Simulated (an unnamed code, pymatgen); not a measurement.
## An unknown phase: cell and symmetry from its lines

A single-phase powder gives the lines below with neutrons of λ = 2.0775 Å. It contains Zr, As and Cr.

Simulated with pymatgen: kinematic powder neutron diffraction, constant wavelength, bound coherent scattering lengths of natural elements, Lorentz factor 1/(sin² θ cos θ), nuclear scattering alone; no thermal factor. In this Laue class inequivalent planes fall at the same angle; a line is named by one strong member, which may differ between radiations. Listed are lines of intensity 1 or more between 5° and 80°.

2θ in degrees (relative intensity): 37.308 (5.0), 39.281 (1.2), 46.472 (100), 51.340 (8.4), 64.919 (3.8), 65.951 (59), 69.677 (48), 78.293 (1.6)

**Task.** Index the lines, give the cell and say what the absences tell of the space group.

A cell with hexagonal axes accounts for every line: 1/d² = 4(h² + hk + k²)/(3a²) + l²/c². Least squares over the listed lines gives 4/(3a²) = 0.091518 and 1/c² = 0.003296 Å⁻².

| 2θ (°) | 1/d² obs | hkl | 1/d² calc |
| --- | --- | --- | --- |
| 37.308 | 0.09482 | 101 | 0.09481 |
| 39.281 | 0.10470 | 012 | 0.10470 |
| 46.472 | 0.14425 | 104 | 0.14425 |
| 51.340 | 0.17391 | 015 | 0.17391 |
| 64.919 | 0.26696 | 009 | 0.26696 |
| 65.951 | 0.27455 | 110 | 0.27455 |
| 69.677 | 0.30245 | 018 | 0.30245 |
| 78.293 | 0.36937 | 021 | 0.36937 |

Cell: a = 3.8170 Å, c = 17.4188 Å; volume 219.8 Å³.

All indices obey -h+k+l=3n, so the lattice is rhombohedrally centred (R). The space group sets no further condition on zones or rows. Absences alone leave R3, R-3, R32, R3m and R-3m; intensities must choose among them.

The lines alone don't give the cell's content. In the model, 3 formula units of ZrCrAs2 fill the cell, 18.3 Å³ a site, density 6.64 g/cm³.

The structure behind the pattern is ZrCrAs2 in R-3m (no. 166):

| site | atom | x | y | z |
| --- | --- | --- | --- | --- |
| 3b | Zr | 2/3 | 1/3 | 5/6 |
| 6c | As | 1/3 | 2/3 | 0.9263 |
| 3a | Cr | 0 | 0 | 0 |

The structure is made up (other elements in a known structure type) and was relaxed with DFT (PBE) in that symmetry; it need not be stable.

Measured cost of the runs behind these results (ZrCrAs2), all on 4 threads of Intel Xeon Platinum 8488C (Sapphire Rapids), shared host:

| program | run | level | atoms | k-mesh | cutoff | wall time |
| --- | --- | --- | --- | --- | --- | --- |
| pymatgen | neutron powder pattern | – | – | – | – | 2.1 s |
| unnamed code | cell relaxation | PBE, spin-polarised | 4 | 9×9×9 | 420 eV | 40 s |

[A formula made up here can match a known compound.]
